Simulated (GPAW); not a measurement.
# Calculated records

As K ELNES/XANES of zinc-blende (GaAs)₁₋ₓ(AlAs)ₓ at x = 0.125 from DFT. The cell holds 16 atoms: 7 Ga, 8 As and 1 Al. Its edges and angles: a = 7.996 Å, b = 7.996 Å, c = 7.996 Å, α = 60.0°, β = 60.0°, γ = 60.0°. 16-atom zinc-blende cell, 1 of 8 Ga sites taken by Al at random, lattice constants typed for the ends and interpolated (Vegard), atoms relaxed. The calculation used X-ray absorption from dipole matrix elements to empty bands, plane-wave PAW LDA (and 2 further levels or steps) in GPAW 26.7.0, with absorber element As, edge K, core hole XCH, cutoff 400 eV, 3×3×3 k-mesh, smearing width 0.04 eV, charge keyword -1 e, hole distance 7.996 Å, k mesh spectrum 4×4×4, empty bands 185, core width tabulated 2.14 eV in one of its runs. The absorber and edge are As K, atom 2 of the ground-state input (counted from 1) and the surroundings are 1 Al at 2.44 Å and 3 Ga at 2.44 Å (tetrahedral). The highest intensity below 24 eV is 4.6 eV above the zero, height 1.51. It took 6 runs, 8.9 min in all on 4 MPI ranks of AMD EPYC 7B13 (Zen 3), shared host (the runs of this entry). The As K edge of atom 2, with 1 Al at 2.44 Å and 3 Ga at 2.44 Å (tetrahedral), has its highest intensity of the first 24 eV at 4.6 eV above the zero, 1.5 times the mean level of the first 20 eV (Gaussian full width 2.14 eV up to 4 eV, rising linearly to 3.5 eV at 25 eV). The script folds with a Gaussian, whereas the core hole's own line is a Lorentzian, so the onset is too steep and the first peak too high.

[Hosts, paths, dates, database ids (printed as entryN), source tags and the programs' standing remarks are cut or masked in the printed files.]

[Lists of maxima count a maximum above −3 eV only where it reaches 4 % of the highest in the window and stands out from its surroundings by 2 % of it (1.5 % where it reaches 55 %); shoulders and weaker maxima are passed over, and of the rest the first, up to two pre-edge ones and the few strongest are named.]
